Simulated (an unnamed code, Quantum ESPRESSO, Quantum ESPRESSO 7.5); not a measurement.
# Complex bands of NaF, rock salt type, lattice constant set to 4.606 Å

Wanted: the complex band structure of NaF, rock salt type, lattice constant set to 4.606 Å, as for a tunnel barrier.

Calculated with Quantum ESPRESSO 7.5; plane-wave DFT, LDA, GBRV ultrasoft pseudopotentials (cross-check by the unnamed code with PAW datasets).

The structure was built from a prototype and need not be the compound's stable phase.

## Step 1: Set-up

It takes space group Fm-3m (No. 225, cubic). The conventional cell has a = 4.606 Å, b = 4.606 Å, c = 4.606 Å, α = 90.00°, β = 90.00°, γ = 90.00°. Nearest to Na lie 6 F at 2.30 Å. F has 6 Na at 2.30 Å nearest. Farther neighbours and most contacts between anions are not listed.

## Step 2: Ground state

pwcond needs a cell whose third axis lies along the current and stands perpendicular to the other two.

scf.in

```
&control
  prefix = 'scf'
  outdir = './out'
  pseudo_dir = './pseudo'
  calculation = 'scf'
  tprnfor = .true.
/
&system
  ibrav = 0
  nat = 4
  ntyp = 2
  ecutwfc = 40
  ecutrho = 200
  occupations = 'fixed'
  nbnd = 20
/
&electrons
  conv_thr = 1e-09
  mixing_beta = 0.6
  electron_maxstep = 120
/
ATOMIC_SPECIES
  Na  22.9898  na_lda_v1.5.uspp.F.UPF
  F   18.9984  f_lda_v1.4.uspp.F.UPF
CELL_PARAMETERS angstrom
  3.25693383414524 0.00000000000000 0.00000000000000
  0.00000000000000 3.25693383414524 0.00000000000000
  0.00000000000000 0.00000000000000 4.60600000000000
ATOMIC_POSITIONS crystal
  Na  0.000000000000 0.000000000000 0.000000000000
  F   0.500000000000 0.500000000000 0.000000000000
  Na  0.500000000000 0.500000000000 0.500000000000
  F   0.000000000000 0.000000000000 0.500000000000
K_POINTS automatic
  8 8 6 0 0 0
```

On the command line:

```console
$ OMP_NUM_THREADS=1 mpirun -n 2 pw.x -nk 2 -in scf.in > scf.out
```

Log:

```text
Program PWSCF v.7.5 starts
[citation notice left out]

     Parallel version (MPI & OpenMP), running on       2 processor cores
     Number of MPI processes:                 2
     Threads/MPI process:                     1

     MPI processes distributed on     1 nodes
[...]
Current dimensions of program PWSCF are:
     Max number of different atomic species (ntypx) = 10
     Max number of k-points (npk) =  40000
     Max angular momentum in pseudopotentials (lmaxx) =  4
     Found identity + ( -0.5000 -0.5000 -0.5000) symmetry
     This is a supercell, fractional translations are disabled
     Message from routine setup:
     using ibrav=0 with symmetry is DISCOURAGED, use correct ibrav instead

     K-points division:     npool     =       2
     Subspace diagonalization in iterative solution of the eigenvalue problem:
     a serial algorithm will be used

     G-vector sticks info
     --------------------
     sticks:   dense  smooth     PW     G-vecs:    dense   smooth      PW
     Sum         593     489    145                15679    11331    1963

     Using Slab Decomposition

     bravais-lattice index     =            0
     lattice parameter (alat)  =       6.1547  a.u.
     unit-cell volume          =     329.7148 (a.u.)^3
     number of atoms/cell      =            4
     number of atomic types    =            2
     number of electrons       =        32.00
     number of Kohn-Sham states=           20
     kinetic-energy cutoff     =      40.0000  Ry
     charge density cutoff     =     200.0000  Ry
     scf convergence threshold =      1.0E-09
     mixing beta               =       0.6000
     number of iterations used =            8  plain     mixing
     Exchange-correlation=  SLA  PZ   NOGX NOGC
                           (   1   1   0   0   0   0   0)

     celldm(1)=   6.154713  celldm(2)=   0.000000  celldm(3)=   0.000000
     celldm(4)=   0.000000  celldm(5)=   0.000000  celldm(6)=   0.000000

     crystal axes: (cart. coord. in units of alat)
               a(1) = (   1.000000   0.000000   0.000000 )
               a(2) = (   0.000000   1.000000   0.000000 )
               a(3) = (   0.000000   0.000000   1.414214 )

     reciprocal axes: (cart. coord. in units 2 pi/alat)
               b(1) = (  1.000000  0.000000  0.000000 )
               b(2) = (  0.000000  1.000000  0.000000 )
               b(3) = (  0.000000  0.000000  0.707107 )

     PseudoPot. # 1 for Na read from file:
     ./pseudo/na_lda_v1.5.uspp.F.UPF
     Pseudo is Ultrasoft, Zval =  9.0
     Generated by new atomic code, or converted to UPF format
     Using radial grid of  819 points,  5 beta functions with:
                l(1) =   0
                l(2) =   0
                l(3) =   1
                l(4) =   1
                l(5) =   2
     Q(r) pseudized with  8 coefficients,  rinner =    1.250   1.250   1.250
                                                       1.250   1.250

     PseudoPot. # 2 for F  read from file:
     ./pseudo/f_lda_v1.4.uspp.F.UPF
     Pseudo is Ultrasoft, Zval =  7.0
     Generated by new atomic code, or converted to UPF format
     Using radial grid of  799 points,  4 beta functions with:
                l(1) =   0
                l(2) =   0
                l(3) =   1
                l(4) =   1
     Q(r) pseudized with  8 coefficients,  rinner =    0.950   0.950   0.950

     atomic species   valence    mass     pseudopotential
     Na                9.00    22.98980     Na( 1.00)
     F                 7.00    18.99840     F ( 1.00)

     16 Sym. Ops., with inversion, found

   Cartesian axes

     site n.     atom                  positions (alat units)
         1        Na     tau(   1) = (   0.0000000   0.0000000   0.0000000  )
         2        F      tau(   2) = (   0.5000000   0.5000000   0.0000000  )
         3        Na     tau(   3) = (   0.5000000   0.5000000   0.7071068  )
         4        F      tau(   4) = (   0.0000000   0.0000000   0.7071068  )

     number of k points=    60
                       cart. coord. in units 2pi/alat
        k(    1) = (   0.0000000   0.0000000   0.0000000), wk =   0.0052083
        k(    2) = (   0.0000000   0.0000000   0.1178511), wk =   0.0104167
        k(    3) = (   0.0000000   0.0000000   0.2357023), wk =   0.0104167
        k(    4) = (   0.0000000   0.0000000  -0.3535534), wk =   0.0052083
        k(    5) = (   0.0000000   0.1250000   0.0000000), wk =   0.0208333
        k(    6) = (   0.0000000   0.1250000   0.1178511), wk =   0.0416667
        k(    7) = (   0.0000000   0.1250000   0.2357023), wk =   0.0416667
        k(    8) = (   0.0000000   0.1250000  -0.3535534), wk =   0.0208333
        k(    9) = (   0.0000000   0.2500000   0.0000000), wk =   0.0208333
        k(   10) = (   0.0000000   0.2500000   0.1178511), wk =   0.0416667
[...]
k(   60) = (  -0.5000000  -0.5000000  -0.3535534), wk =   0.0052083

     Dense  grid:    15679 G-vectors     FFT dimensions: (  27,  27,  40)

     Smooth grid:    11331 G-vectors     FFT dimensions: (  25,  25,  36)

     Estimated max dynamical RAM per process >      38.10 MB

     Estimated total dynamical RAM >      72.38 MB

     Initial potential from superposition of free atoms

     starting charge      31.9890, renormalised to      32.0000
     Starting wfcs are   18 randomized atomic wfcs +    2 random wfcs

     total cpu time spent up to now is        1.0 secs

     per-process dynamical memory:    28.4 Mb

     Self-consistent Calculation

     iteration #  1     ecut=    40.00 Ry     beta= 0.60
     Davidson diagonalization with overlap
     ethr =  1.00E-02,  avg # of iterations =  4.2

     total cpu time spent up to now is        2.8 secs

     total energy              =    -287.71063791 Ry
     estimated scf accuracy    <       0.38643727 Ry

     iteration #  2     ecut=    40.00 Ry     beta= 0.60
[...]
total energy              =    -287.81493512 Ry
     estimated scf accuracy    <       0.23488159 Ry

     iteration #  3     ecut=    40.00 Ry     beta= 0.60
[...]
total energy              =    -287.86038388 Ry
     estimated scf accuracy    <       0.00327141 Ry

     iteration #  4     ecut=    40.00 Ry     beta= 0.60
[...]
total energy              =    -287.86068994 Ry
     estimated scf accuracy    <       0.00004723 Ry

     iteration #  5     ecut=    40.00 Ry     beta= 0.60
[...]
total energy              =    -287.86069553 Ry
     estimated scf accuracy    <       0.00000371 Ry

     iteration #  6     ecut=    40.00 Ry     beta= 0.60
[...]
total energy              =    -287.86069591 Ry
     estimated scf accuracy    <       0.00000171 Ry

     iteration #  7     ecut=    40.00 Ry     beta= 0.60
[...]
total energy              =    -287.86069603 Ry
     estimated scf accuracy    <       0.00000008 Ry

     iteration #  8     ecut=    40.00 Ry     beta= 0.60
[...]
total energy              =    -287.86069605 Ry
     estimated scf accuracy    <          1.4E-09 Ry

     iteration #  9     ecut=    40.00 Ry     beta= 0.60
[...]
End of self-consistent calculation

          k = 0.0000 0.0000 0.0000 (  1417 PWs)   bands (ev):

   -45.7945 -45.7736 -18.4087 -18.3241 -18.3092 -18.3092 -18.2491 -18.2491
   -18.2491 -18.0487  -0.8815   0.0544   0.0544   0.4863   0.4863   0.4863
     6.5237  13.3869  13.3906  13.9045

          k = 0.0000 0.0000 0.1179 (  1417 PWs)   bands (ev):

   -45.7931 -45.7750 -18.5356 -18.5352 -18.3051 -18.3051 -18.2531 -18.2531
   -18.0202 -17.9191  -0.8545   0.0799   0.0799   0.3026   0.4540   0.4540
     6.8676  11.9698  13.5847  15.4305

          k = 0.0000 0.0000 0.2357 (  1390 PWs)   bands (ev):

   -45.7892 -45.7788 -18.7033 -18.6945 -18.2940 -18.2940 -18.2639 -18.2639
   -17.8103 -17.7605  -0.7424  -0.1023   0.1526   0.1526   0.3683   0.3683
     7.7644  10.4222  14.1653  16.4447

          k = 0.0000 0.0000-0.3536 (  1426 PWs)   bands (ev):

   -45.7840 -45.7840 -18.7595 -18.7594 -18.2789 -18.2789 -18.2789 -18.2789
   -17.7144 -17.7144  -0.4917  -0.4917   0.2570   0.2570   0.2570   0.2570
     8.9955   8.9955  15.1255  15.1255

          k = 0.0000 0.1250 0.0000 (  1415 PWs)   bands (ev):

   -45.7929 -45.7736 -18.5562 -18.4808 -18.4011 -18.3046 -18.2536 -18.2490
   -18.0009 -17.8774  -0.8213  -0.0870   0.0621   0.2704   0.4486   0.4614
     6.9079  13.3642  13.3933  14.2108

          k = 0.0000 0.1250 0.1179 (  1413 PWs)   bands (ev):

   -45.7916 -45.7749 -18.6495 -18.6125 -18.3380 -18.3008 -18.2527 -18.2510
   -17.8965 -17.8017  -0.8187  -0.0408   0.0859   0.0951   0.4314   0.4352
     7.2198  12.1105  13.5428  15.5899

[...]
highest occupied, lowest unoccupied level (ev):     0.4863    6.5237

!    total energy              =    -287.86069605 Ry
     estimated scf accuracy    <          4.9E-10 Ry

     The total energy is the sum of the following terms:
     one-electron contribution =    -171.73369380 Ry
     hartree contribution      =      98.85428286 Ry
     xc contribution           =     -46.47673619 Ry
     ewald contribution        =    -168.50454892 Ry

     convergence has been achieved in   9 iterations

     Forces acting on atoms (cartesian axes, Ry/au):

     atom    1 type  1   force =     0.00000000    0.00000000    0.00000000
     atom    2 type  2   force =     0.00000000    0.00000000    0.00000000
     atom    3 type  1   force =     0.00000000    0.00000000    0.00000000
     atom    4 type  2   force =     0.00000000    0.00000000    0.00000000

     Total force =     0.000000     Total SCF correction =     0.000000

[...]
=------------------------------------------------------------------------------=
   JOB DONE.
=------------------------------------------------------------------------------=
```

It took 16 s on 2 MPI ranks of Arm Neoverse N1, shared host; peak memory 0.16 GiB; 32 s of CPU time.

This step gave:

| Item | Value |
| --- | --- |
| free energy | -3916.5443 eV |
| valence top, on the run's zero | 0.4863 eV |
| conduction bottom, on the run's zero | 6.524 eV |
| gap by band count | 6.037 eV |

The run needed 9 iterations to bring the estimated error under 1e-09 Ry.

(Part 1 of 4 ends here.)

[Logs are printed without paths, hosts, clocks, repeated set-up lines and the standing remarks that a program may print on its own settings, such as how far it seeks lower states.]

[Hosts, paths, dates, database ids (printed as entryN), source tags and the programs' standing remarks are cut or masked in the printed files.]

[Maps of the electrostatic potential energy from the unnamed code leave out the sawtooth potential of an applied field or a dipole correction, so their vacuum need not be flat; planar profiles and work functions include it.]
